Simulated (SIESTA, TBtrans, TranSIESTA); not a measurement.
# Sb chain with one bond drawn out by 0.3 Å: electron transport, first of a series, part 3 of 5

How does the conductance change along a series of junctions, the first being Sb chain with one bond drawn out by 0.3 Å? The current runs along the third cell vector; the first and last atoms are layers of the leads.

SIESTA 5.4.2, TranSIESTA 5.4.2 and TBtrans 5.4.2; PBEsol, numerical atomic orbitals (SZP), PseudoDojo norm-conserving files converted to PSML; Green functions with half-infinite leads (the session's first sound run).

So far, transmission at the Fermi level: step 4 (transmission at zero bias, case stretch 0.3 Å) 2.72. Also open channels of the lead: step 4 3.00.

## Step 6: Transmission and current under bias, case stretch 0.3 Å

This step: PBEsol, numerical atomic orbitals (SZP), PseudoDojo norm-conserving files converted to PSML; open system by non-equilibrium Green functions (TBtrans 5.4.2).

The transmission is formed anew from the Hamiltonian under bias, and the current is its integral weighted by the difference of the leads' Fermi functions.

TBT.fdf reads:

```
TS.Voltage 0.5 eV
%block TBT.k
  1 0 0 0.0
  0 1 0 0.0
  0 0 1 0.0
%endblock TBT.k
%block TBT.Contour.line
  from -2.0125 eV to 2.0125 eV
  delta 0.025 eV
  method mid-rule
%endblock TBT.Contour.line
TBT.T.Bulk true
TBT.DOS.Gf true
TBT.T.Eig 3
TBT.Elecs.Eta 0.0001 eV
TBT.DOS.A true
TBT.Current.Orb true
%include DEV.fdf
```

On the command line:

```bash
$ OMP_NUM_THREADS=1 mpirun -n 4 tbtrans TBT.fdf > s0.tbt0.5.out
```

What it wrote:

```text
[set-up: chosen lines alone; mixer, timer, moment and ruler lines and repeats of a warning are left out throughout]
                           *  WELCOME TO TBtrans  *
reinit: Reading from file TBT.fdf
reinit: System Label: DEV
tbt: Number of transport k-points = 1
tbt: Electronic temperature (reference)             =  300.0000 K
tbt: Voltage                                        =    0.5000 Volts
tbt:           >> Electrodes <<
tbt: >> Left
tbt:   Chemical shift                               =    0.250000 eV
tbt:   Electronic temperature                       =  300.000000 K
tbt:   Electrode self-energy imaginary Eta          =  0.1000E-03 eV
tbt: >> Right
tbt:   Chemical shift                               =   -0.250000 eV
tbt:   Electronic temperature                       =  300.000000 K
tbt:   Electrode self-energy imaginary Eta          =  0.1000E-03 eV
ts:              >> TBtrans contour <<
 Left principal cell is perfect!
 Right principal cell is perfect!
Region (4): [A]-device
  [ 4 -- 7 ]
  [ 1 -- 3 ]
  [ 4 -- 5 ]
  [ 8 -- 10 ]
  [ 6 -- 7 ]
Region (3): [TRI] device region
tbt: [memory] sum of electrode and sparse: 432.906 kB
tbt: Estimated file size of DEV.TBT.nc: 1.650 MB
[...]
Currents (ensure entire Fermi function window):
Left -> Right, V [V] / I [A]: 0.500000     V / 0.523088E-04 A
Left -> Right, V [V] / P [W]: 0.500000     V / -.129927E-04 W
```

It took 0.99 s on 4 MPI ranks of Arm Neoverse V2, shared host; peak memory 0.18 GiB.

Numbers from this step:

* transmission at the Fermi level: 2.705
* current: 1.05e-4 A, both spins

One spin; bias 0.5 V. Table of transmission by energy, zero at the mean Fermi level:

| energy (eV) | transmission |
| --- | --- |
| -2.000 | 0.935 |
| -1.900 | 0.936 |
| -1.800 | 0.938 |
| -1.700 | 0.939 |
| -1.600 | 0.940 |
| -1.500 | 0.942 |
| -1.400 | 0.945 |
| -1.350 | 2.32 |
| -1.300 | 2.15 |
| -1.200 | 2.11 |
| -1.100 | 2.19 |
| -1.000 | 2.28 |
| -0.900 | 2.36 |
| -0.800 | 2.43 |
| -0.700 | 2.49 |
| -0.600 | 2.53 |
| -0.500 | 2.57 |
| -0.400 | 2.60 |
| -0.300 | 2.63 |
| -0.200 | 2.66 |
| -0.100 | 2.68 |
| 0.000 | 2.70 |
| 0.100 | 2.72 |
| 0.200 | 2.74 |
| 0.300 | 2.74 |
| 0.400 | 2.75 |
| 0.450 | 2.75 |
| 0.500 | 2.75 |
| 0.600 | 2.74 |
| 0.700 | 2.74 |
| 0.800 | 2.73 |
| 0.900 | 2.72 |
| 1.000 | 2.71 |
| 1.100 | 2.70 |
| 1.200 | 2.70 |
| 1.300 | 2.69 |
| 1.400 | 2.69 |
| 1.500 | 2.69 |
| 1.600 | 2.67 |
| 1.700 | 2.50 |
| 1.800 | 0.964 |
| 1.900 | 0.964 |
| 2.000 | 0.964 |

The current is 105 μA for both spins, so I/V is 2.70 G0. TBtrans prints one spin, half of that. By hand: Landauer's sum over the window from -0.25 to 0.25 eV: T at five even points is 2.65, 2.68, 2.70, 2.73, 2.74, Simpson's rule gives a mean of 2.70, and I ≈ 77.48 µS × 2.70 × 0.5 V = 105 μA, with sharp Fermi edges.

## Step 7: Self-consistent junction, 0 V, case stretch 0.7 Å

This step: PBEsol, numerical atomic orbitals (SZP), PseudoDojo norm-conserving files converted to PSML; open system by non-equilibrium Green functions (TranSIESTA 5.4.2).

Changed here: stretch 0.7 Å.

DEV.fdf reads:

```
SystemLabel DEV
NumberOfAtoms 10
NumberOfSpecies 1
%block ChemicalSpeciesLabel
  1 51 Sb
%endblock ChemicalSpeciesLabel
LatticeConstant 1.0 Ang
%block LatticeVectors
  9.000000 0.000000 0.000000
  0.000000 9.000000 0.000000
  0.000000 0.000000 28.200000
%endblock LatticeVectors
AtomicCoordinatesFormat Ang
%block AtomicCoordinatesAndAtomicSpecies
  4.500000 4.500000 1.375000 1
  4.500000 4.500000 4.125000 1
  4.500000 4.500000 6.875000 1
  4.500000 4.500000 9.625000 1
  4.500000 4.500000 12.375000 1
  4.500000 4.500000 15.825000 1
  4.500000 4.500000 18.575000 1
  4.500000 4.500000 21.325000 1
  4.500000 4.500000 24.075000 1
  4.500000 4.500000 26.825000 1
%endblock AtomicCoordinatesAndAtomicSpecies
XC.Functional GGA
XC.Authors PBEsol
PAO.BasisSize SZP
PAO.EnergyShift 0.01 Ry
PAO.SplitNorm 0.15
Mesh.Cutoff 250 Ry
ElectronicTemperature 300 K
Spin non-polarized
MaxSCFIterations 200
SCF.MustConverge true
SCF.DM.Tolerance 0.002
SCF.H.Tolerance 0.03 eV
TS.SCF.DM.Tolerance 0.0001
TS.SCF.H.Tolerance 2.205e-04 Ry
SCF.Mixer.Method Pulay
SCF.Mixer.Weight 0.1
SCF.Mixer.History 10
WriteMullikenPop 1
%block kgrid.MonkhorstPack
  1 0 0 0.0
  0 1 0 0.0
  0 0 6 0.0
%endblock kgrid.MonkhorstPack
%block TS.Elecs
  Left
  Right
%endblock TS.Elecs
%block TS.Elec.Left
  HS ELEC.TSHS
  DM-init bulk
  chemical-potential Left
  semi-inf-direction -A3
  electrode-position 1
  bulk true
  Eta 0.0001 eV
  Out-of-core true
  tbt.Out-of-core false
%endblock TS.Elec.Left
%block TS.Elec.Right
  HS ELEC.TSHS
  DM-init bulk
  chemical-potential Right
  semi-inf-direction +A3
  electrode-position end -1
  bulk true
  Eta 0.0001 eV
  Out-of-core true
  tbt.Out-of-core false
%endblock TS.Elec.Right
%block TS.ChemPots
  Left
  Right
%endblock TS.ChemPots
%block TS.ChemPot.Left
  mu V/2
  contour.eq
    begin
      C-Left
      T-Left
    end
%endblock TS.ChemPot.Left
%block TS.Contour.C-Left
  part circle
  from -50.0 eV + V/2 to -10 kT + V/2
  points 25
  method g-legendre
%endblock TS.Contour.C-Left
%block TS.Contour.T-Left
  part tail
  from prev to inf
  points 10
  method g-fermi
%endblock TS.Contour.T-Left
%block TS.ChemPot.Right
  mu -V/2
  contour.eq
    begin
      C-Right
      T-Right
    end
%endblock TS.ChemPot.Right
%block TS.Contour.C-Right
  part circle
  from -50.0 eV - V/2 to -10 kT - V/2
  points 25
  method g-legendre
%endblock TS.Contour.C-Right
%block TS.Contour.T-Right
  part tail
  from prev to inf
  points 10
  method g-fermi
%endblock TS.Contour.T-Right
TS.Elecs.Neglect.Principal true
TS.Contours.Eq.Pole 2.5 eV
%block TS.Contours.nEq
  neq
%endblock TS.Contours.nEq
%block TS.Contour.nEq.neq
  part line
  from -|V|/2 - 5 kT to |V|/2 + 5 kT
  delta 0.02 eV
  method mid-rule
%endblock TS.Contour.nEq.neq
SaveElectrostaticPotential true
DM.UseSaveDM true
SolutionMethod transiesta
TS.Voltage 0 eV
TS.SCF.dQ.Converge false
TS.Contours.nEq.Eta 0.005 eV
```

On the command line:

```bash
$ OMP_NUM_THREADS=1 mpirun -n 4 siesta DEV.fdf > s1.scf0.out
```

What it wrote:

```text
[...]
initatomlists: Number of atoms, orbitals, and projectors:     10   140   180
siesta: k-grid: Number of k-points = 4
ts: Voltage                                         =    0.0000 Volts
Attempting to read DM, EDM from TSDE file... Failed...
Attempting to read DM from file... Failed...
InitMesh: MESH = 90 x 90 x 270 = 2187000
[...]
iscf     Eharris(eV)        E_KS(eV)     FreeEng(eV)     dDmax    Ef(eV) dHmax(eV)
[...]
ts-scf:    6   -30222.171385   -30222.172280   -30222.172280  0.001218 -4.568386  0.026701
[...]
mix: Pulay -- inversion failed, > SVD [rank/size] 5 / 7
ts-q:    59.137    44.132     0.848    44.132     0.848 -0.359E-01
ts-scf:    9   -30222.164491   -30222.163299   -30222.163299  0.000032 -4.568386  0.000270
[...]
SCF Convergence by DM+H criterion
max |DM_out - DM_in|         :     0.0000323905
max |H_out - H_in|      (eV) :     0.0002699659
     Q(TS) - Q(dev)          :    -0.0359270057
SCF cycle converged after 9 iterations
Total charge                  [Q]  :    149.96407
Excess charge                [dQ]  : -3.59270E-02
siesta:         Total =  -24673.377020
siesta:         Fermi =      -4.568386
dhscf: Vacuum level (max, mean) =    0.052535   -0.018984 eV
Job completed
```

Wall time 9.3 s (4 MPI ranks); peak memory 0.92 GiB.

This step gave:

| Property | Result |
| --- | --- |
| excess charge of the open region | -0.0359 e |

The open region is not held to a fixed charge; it ends 0.036 electron under neutrality, which can shift levels.

## Step 8: Transmission at zero bias, case stretch 0.7 Å

This step: PBEsol, numerical atomic orbitals (SZP), PseudoDojo norm-conserving files converted to PSML; open system by non-equilibrium Green functions (TBtrans 5.4.2).

TBT.fdf, as its differences from that of step 6:

```diff
@@ -1,2 +1,2 @@
-TS.Voltage 0.5 eV
+TS.Voltage 0 eV
 %block TBT.k
```

On the command line:

```bash
$ OMP_NUM_THREADS=1 mpirun -n 4 tbtrans TBT.fdf > s1.tbt0.out
```

What it wrote:

```text
[set-up: chosen lines alone; mixer, timer, moment and ruler lines and repeats of a warning are left out throughout]
                           *  WELCOME TO TBtrans  *
reinit: Reading from file TBT.fdf
reinit: System Label: DEV
tbt: Number of transport k-points = 1
tbt: Electronic temperature (reference)             =  300.0000 K
tbt: No applied bias
tbt:           >> Electrodes <<
tbt: >> Left
tbt:   Chemical shift                               =    0.000000 eV
tbt:   Electronic temperature                       =  300.000000 K
[...]
tbt:   Chemical shift                               =    0.000000 eV
tbt:   Electronic temperature                       =  300.000000 K
tbt:   Electrode self-energy imaginary Eta          =  0.1000E-03 eV
ts:              >> TBtrans contour <<
 Left principal cell is perfect!
 Right principal cell is perfect!
Region (4): [A]-device
  [ 4 -- 7 ]
  [ 1 -- 3 ]
  [ 4 -- 5 ]
  [ 8 -- 10 ]
  [ 6 -- 7 ]
Region (3): [TRI] device region
tbt: [memory] sum of electrode and sparse: 430.367 kB
tbt: Estimated file size of DEV.TBT.nc: 1.619 MB
[...]
Currents (ensure entire Fermi function window):
Left -> Right, V [V] / I [A]:  0.00000     V /  0.00000     A
Left -> Right, V [V] / P [W]:  0.00000     V /  0.00000     W
```

The job ended after 1 s (4 MPI ranks; peak memory 0.19 GiB).

The conductance is 1.75 G0, 0.64 times that of the case stretch 0.3 Å. The largest eigenchannels at the Fermi level pass 0.75, 0.50 and 0.50.

## Step 9: Self-consistent junction under bias, case stretch 0.7 Å, bias 0.5 V

This step: PBEsol, numerical atomic orbitals (SZP), PseudoDojo norm-conserving files converted to PSML; open system by non-equilibrium Green functions (TranSIESTA 5.4.2).

At this level the bias starts from its own zero-bias density: 0.5 V.

DEV.fdf, as its differences from that of step 7:

```diff
@@ -33,3 +33,3 @@
 Spin non-polarized
-MaxSCFIterations 200
+MaxSCFIterations 120
 SCF.MustConverge true
@@ -38,6 +38,6 @@
 TS.SCF.DM.Tolerance 0.0001
-TS.SCF.H.Tolerance 2.205e-04 Ry
+TS.SCF.H.Tolerance 3.675e-04 Ry
 SCF.Mixer.Method Pulay
 SCF.Mixer.Weight 0.1
-SCF.Mixer.History 10
+SCF.Mixer.History 4
 WriteMullikenPop 1
@@ -132,3 +132,3 @@
 SolutionMethod transiesta
-TS.Voltage 0 eV
+TS.Voltage 0.5 eV
 TS.SCF.dQ.Converge false
```

On the command line:

```bash
$ OMP_NUM_THREADS=1 mpirun -n 4 siesta DEV.fdf > s1.scf0.5.out
```

What it wrote:

```text
[...]
initatomlists: Number of atoms, orbitals, and projectors:     10   140   180
siesta: k-grid: Number of k-points = 4
ts: Voltage                                         =    0.5000 Volts
Attempting to read DM, EDM from TSDE file... Succeeded...
InitMesh: MESH = 90 x 90 x 270 = 2187000
[...]
iscf     Eharris(eV)        E_KS(eV)     FreeEng(eV)     dDmax    Ef(eV) dHmax(eV)
[...]
ts-scf:    6   -30222.093549   -30222.068462   -30222.068462  0.002254 -4.568386  0.031033
ts-q:    59.140    44.132     0.855    44.132     0.836 -0.368E-01
[...]
ts-q:    59.140    44.132     0.855    44.132     0.836 -0.370E-01
ts-scf:    9   -30222.058875   -30222.059687   -30222.059687  0.000045 -4.568386  0.004990
[...]
SCF Convergence by DM+H criterion
max |DM_out - DM_in|         :     0.0000449563
max |H_out - H_in|      (eV) :     0.0049898882
     Q(TS) - Q(dev)          :    -0.0370301878
SCF cycle converged after 9 iterations
Total charge                  [Q]  :    149.96297
Excess charge                [dQ]  : -3.70302E-02
siesta:         Total =  -24673.273407
siesta:         Fermi =      -4.568386
dhscf: Vacuum level (max, mean) =    0.302535   -0.020129 eV
Job completed
```

Wall time 6.3 s (4 MPI ranks); peak memory 0.9 GiB.

The open region is not held to a fixed charge; it ends 0.037 electron under neutrality, which can shift levels. Over a third of the bias falls in the electrode layers or within 2 Å of them; a longer scattering region was not tried.

## Step 10: Transmission and current under bias, case stretch 0.7 Å, bias 0.5 V

This step: PBEsol, numerical atomic orbitals (SZP), PseudoDojo norm-conserving files converted to PSML; open system by non-equilibrium Green functions (TBtrans 5.4.2).

TBT.fdf, as its differences from that of step 8:

```diff
@@ -1,2 +1,2 @@
-TS.Voltage 0 eV
+TS.Voltage 0.5 eV
 %block TBT.k
```

On the command line:

```bash
$ OMP_NUM_THREADS=1 mpirun -n 4 tbtrans TBT.fdf > s1.tbt0.5.out
```

What it wrote:

```text
[set-up: chosen lines alone; mixer, timer, moment and ruler lines and repeats of a warning are left out throughout]
                           *  WELCOME TO TBtrans  *
reinit: Reading from file TBT.fdf
reinit: System Label: DEV
tbt: Number of transport k-points = 1
tbt: Electronic temperature (reference)             =  300.0000 K
tbt: Voltage                                        =    0.5000 Volts
tbt:           >> Electrodes <<
tbt: >> Left
tbt:   Chemical shift                               =    0.250000 eV
tbt:   Electronic temperature                       =  300.000000 K
[...]
tbt:   Chemical shift                               =   -0.250000 eV
tbt:   Electronic temperature                       =  300.000000 K
tbt:   Electrode self-energy imaginary Eta          =  0.1000E-03 eV
ts:              >> TBtrans contour <<
 Left principal cell is perfect!
 Right principal cell is perfect!
Region (4): [A]-device
  [ 4 -- 7 ]
  [ 1 -- 3 ]
  [ 4 -- 5 ]
  [ 8 -- 10 ]
  [ 6 -- 7 ]
Region (3): [TRI] device region
tbt: [memory] sum of electrode and sparse: 430.367 kB
tbt: Estimated file size of DEV.TBT.nc: 1.619 MB
[...]
Currents (ensure entire Fermi function window):
Left -> Right, V [V] / I [A]: 0.500000     V / 0.330988E-04 A
Left -> Right, V [V] / P [W]: 0.500000     V / -.811005E-05 W
```

Elapsed: 0.99 s, on 4 MPI ranks; peak memory 0.19 GiB.

The current is 66.2 μA for both spins, so I/V is 1.71 G0. TBtrans prints one spin, half of that. By hand: Landauer's sum over the window from -0.25 to 0.25 eV: T at five even points is 1.60, 1.66, 1.72, 1.76, 1.79, Simpson's rule gives a mean of 1.71, and I ≈ 77.48 µS × 1.71 × 0.5 V = 66.2 μA, with sharp Fermi edges.

## Step 11: T(E) at 0 V, case stretch 1.2 Å

Changed here: stretch 1.2 Å. The self-consistent run for this step, of the same form as before, is left out; it ended after 22 cycles with 0.051 electron out of balance.

TBT.fdf, as its differences from that of step 10:

```diff
@@ -1,2 +1,2 @@
-TS.Voltage 0.5 eV
+TS.Voltage 0 eV
 %block TBT.k
```

On the command line:

```bash
$ OMP_NUM_THREADS=1 mpirun -n 4 tbtrans TBT.fdf > s2.tbt0.out
```

What it wrote:

```text
[set-up: chosen lines alone; mixer, timer, moment and ruler lines and repeats of a warning are left out throughout]
                           *  WELCOME TO TBtrans  *
reinit: Reading from file TBT.fdf
reinit: System Label: DEV
tbt: Number of transport k-points = 1
tbt: Electronic temperature (reference)             =  300.0000 K
tbt: No applied bias
tbt:           >> Electrodes <<
tbt: >> Left
tbt:   Chemical shift                               =    0.000000 eV
tbt:   Electronic temperature                       =  300.000000 K
[...]
tbt:   Chemical shift                               =    0.000000 eV
tbt:   Electronic temperature                       =  300.000000 K
tbt:   Electrode self-energy imaginary Eta          =  0.1000E-03 eV
ts:              >> TBtrans contour <<
 Left principal cell is perfect!
 Right principal cell is perfect!
Region (4): [A]-device
  [ 4 -- 7 ]
  [ 1 -- 3 ]
  [ 4 -- 5 ]
  [ 8 -- 10 ]
  [ 6 -- 7 ]
Region (3): [TRI] device region
tbt: [memory] sum of electrode and sparse: 427.523 kB
tbt: Estimated file size of DEV.TBT.nc: 1.585 MB
[...]
Currents (ensure entire Fermi function window):
Left -> Right, V [V] / I [A]:  0.00000     V /  0.00000     A
Left -> Right, V [V] / P [W]:  0.00000     V /  0.00000     W
```

Run time: 0.99 s. Hardware: 4 MPI ranks; peak memory 0.2 GiB.

The conductance is 0.715 G0, 0.26 times that of the case stretch 0.3 Å. The largest eigenchannels at the Fermi level pass 0.41, 0.15 and 0.15.

## Step 12: Self-consistent junction under bias, case stretch 1.2 Å, bias 0.5 V

This step: PBEsol, numerical atomic orbitals (SZP), PseudoDojo norm-conserving files converted to PSML; open system by non-equilibrium Green functions (TranSIESTA 5.4.2).

At this level the bias starts from its own zero-bias density: 0.5 V.

DEV.fdf, as its differences from that of step 9:

```diff
@@ -10,3 +10,3 @@
   0.000000 9.000000 0.000000
-  0.000000 0.000000 28.200000
+  0.000000 0.000000 28.700000
 %endblock LatticeVectors
@@ -19,7 +19,7 @@
   4.500000 4.500000 12.375000 1
-  4.500000 4.500000 15.825000 1
-  4.500000 4.500000 18.575000 1
-  4.500000 4.500000 21.325000 1
-  4.500000 4.500000 24.075000 1
-  4.500000 4.500000 26.825000 1
+  4.500000 4.500000 16.325000 1
+  4.500000 4.500000 19.075000 1
+  4.500000 4.500000 21.825000 1
+  4.500000 4.500000 24.575000 1
+  4.500000 4.500000 27.325000 1
 %endblock AtomicCoordinatesAndAtomicSpecies
```

On the command line:

```bash
$ OMP_NUM_THREADS=1 mpirun -n 4 siesta DEV.fdf > s2.scf0.5.out
```

What it wrote:

```text
[...]
initatomlists: Number of atoms, orbitals, and projectors:     10   140   180
siesta: k-grid: Number of k-points = 4
ts: Voltage                                         =    0.5000 Volts
Attempting to read DM, EDM from TSDE file... Succeeded...
InitMesh: MESH = 90 x 90 x 288 = 2332800
[...]
iscf     Eharris(eV)        E_KS(eV)     FreeEng(eV)     dDmax    Ef(eV) dHmax(eV)
[...]
ts-scf:    7   -30221.700037   -30221.705896   -30221.705896  0.000662 -4.571241  0.008616
ts-q:    59.136    44.132     0.847    44.132     0.834 -0.515E-01
[...]
ts-q:    59.136    44.132     0.847    44.132     0.834 -0.516E-01
ts-scf:   10   -30221.702276   -30221.702448   -30221.702448  0.000013 -4.571241  0.000934
[...]
SCF Convergence by DM+H criterion
max |DM_out - DM_in|         :     0.0000133499
max |H_out - H_in|      (eV) :     0.0009335121
     Q(TS) - Q(dev)          :    -0.0515918483
SCF cycle converged after 10 iterations
Total charge                  [Q]  :    149.94841
Excess charge                [dQ]  : -5.15918E-02
siesta:         Total =  -24672.916168
siesta:         Fermi =      -4.571241
dhscf: Vacuum level (max, mean) =    0.302537   -0.056941 eV
Job completed
```

The job ended after 7 s (4 MPI ranks; peak memory 0.91 GiB).

The open region is not held to a fixed charge; it ends 0.052 electron under neutrality, which can shift levels.

## Step 13: Transmission and current under bias, case stretch 1.2 Å, bias 0.5 V

This step: PBEsol, numerical atomic orbitals (SZP), PseudoDojo norm-conserving files converted to PSML; open system by non-equilibrium Green functions (TBtrans 5.4.2).

TBT.fdf, as its differences from that of step 11:

```diff
@@ -1,2 +1,2 @@
-TS.Voltage 0 eV
+TS.Voltage 0.5 eV
 %block TBT.k
```

On the command line:

```bash
$ OMP_NUM_THREADS=1 mpirun -n 4 tbtrans TBT.fdf > s2.tbt0.5.out
```

What it wrote:

```text
[set-up: chosen lines alone; mixer, timer, moment and ruler lines and repeats of a warning are left out throughout]
                           *  WELCOME TO TBtrans  *
reinit: Reading from file TBT.fdf
reinit: System Label: DEV
tbt: Number of transport k-points = 1
tbt: Electronic temperature (reference)             =  300.0000 K
tbt: Voltage                                        =    0.5000 Volts
tbt:           >> Electrodes <<
tbt: >> Left
tbt:   Chemical shift                               =    0.250000 eV
tbt:   Electronic temperature                       =  300.000000 K
[...]
tbt:   Chemical shift                               =   -0.250000 eV
tbt:   Electronic temperature                       =  300.000000 K
tbt:   Electrode self-energy imaginary Eta          =  0.1000E-03 eV
ts:              >> TBtrans contour <<
 Left principal cell is perfect!
 Right principal cell is perfect!
Region (4): [A]-device
  [ 4 -- 7 ]
  [ 1 -- 3 ]
  [ 4 -- 5 ]
  [ 8 -- 10 ]
  [ 6 -- 7 ]
Region (3): [TRI] device region
tbt: [memory] sum of electrode and sparse: 427.523 kB
tbt: Estimated file size of DEV.TBT.nc: 1.585 MB
[...]
Currents (ensure entire Fermi function window):
Left -> Right, V [V] / I [A]: 0.500000     V / 0.134748E-04 A
Left -> Right, V [V] / P [W]: 0.500000     V / -.326977E-05 W
```

Elapsed: 1 s, on 4 MPI ranks; peak memory 0.2 GiB.

The current is 26.9 μA for both spins, so I/V is 0.696 G0. TBtrans prints one spin, half of that. By hand: Landauer's sum over the window from -0.25 to 0.25 eV: T at five even points is 0.635, 0.669, 0.699, 0.725, 0.746, Simpson's rule gives a mean of 0.696, and I ≈ 77.48 µS × 0.696 × 0.5 V = 27.0 μA, with sharp Fermi edges.

[end of part 3 of 5]

[Logs are printed without paths, hosts, clocks, repeated set-up lines and the standing remarks that a program may print on its own settings, such as how far it seeks lower states.]

[Hosts, paths, dates, database ids (printed as entryN), source tags and the programs' standing remarks are cut or masked in the printed files.]

[The hand estimate by Mott's formula is printed only where it lies within 25 % of the full integral.]
